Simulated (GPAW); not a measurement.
# Ti chain with one Cl atom in line: current against bias, fitted and tested on a withheld row

System: Ti chain with one Cl atom in line, 14 Ti and 1 Cl in the cell. Cell as run: a = 9.000, b = 9.000, c = 33.848 Å, angles 90.0, 90.0, 90.0°, 15 atoms. From the study “A Ti chain with one Cl atom in line: transmission at several levels”.

Method: GPAW LCAO, PAW setups; Landauer transmission from Green's functions with principal layers (ASE), zero bias; GPAW LCAO, PAW setups; Landauer transmission from Green's functions with principal layers (ASE), zero bias (GPAW 26.7.0). Settings shared by all rows: DZP basis, PBE, grid spacing 0.2 Å, smearing width 0.1 eV, energies (-2, 2, 0.05) eV, broadening 0.0001 eV, 1×1×3 SCF mesh, 10 k-points along the leads, period 11.5 Å, temperature 77 K. This run has no spin polarisation, although Ti can carry a moment. The geometry was built from estimated bond lengths and not relaxed, so the numbers describe this model structure. The run had no spin polarisation, so a magnetic state, which chains and small molecules with open shells often have, wasn't tested. The currents use the zero-bias T(E) throughout, which holds only while the bias is small against the distance to the nearest feature.

Current through one cell, from the zero-bias transmission. not self-consistent under bias; the bias window is split evenly.

Results; the value marked ? is withheld:

| bias (V) | current (μA) |
| --- | --- |
| 0.1 | 17.1 |
| 0.2 | 34.6 |
| 0.5 | 87.8 |
| 1 | 170.5 |
| 1.5 | ? |
| 2 | 302.3 |

Choose a law, fit it, and give the withheld current (bias = 1.5 V).

**Law.** With a transmission fixed at zero bias and a window split evenly, the current is odd in the bias: the first term is the conductance and the next ones follow the change of the transmission across the window. In symbols, I = c1 V + c3 V³ + c5 V⁵, with current in μA.

**Fit.** Least squares on 5 rows gives c1 = 176.03, c3 = -5.2161 and c5 = -0.25103.

| bias (V) | computed | fit | computed − fit |
| --- | --- | --- | --- |
| 0.1 | 17.1 | 17.60 | -0.50 |
| 0.2 | 34.6 | 35.16 | -0.56 |
| 0.5 | 87.8 | 87.36 | 0.44 |
| 1 | 170.5 | 170.56 | -0.06 |
| 2 | 302.3 | 302.30 | 0.00 |

In this fit the linear term is a conductance of 2.27 G₀ (G₀ = 77.48 μS).

**Prediction.** At bias = 1.5 V the law predicts 244.53 μA. The computed value is 245.2 μA, 0.67 above the prediction (0.3 % of it). The row lies between fitted rows, so this is an interpolation. The miss is 1.7 times the rms residual of the fit, 0.39.

Cost of the run (GPAW, transmission, PBE, LCAO, Ti14Cl, 15 atoms, k-mesh 1×1×3, basis dzp, transverse mesh 1×1): 3.2 min of wall time on 1 thread of Arm Neoverse V1, shared host.

[Hosts, paths, dates, database ids (printed as entryN), source tags and the programs' standing remarks are cut or masked in the printed files.]
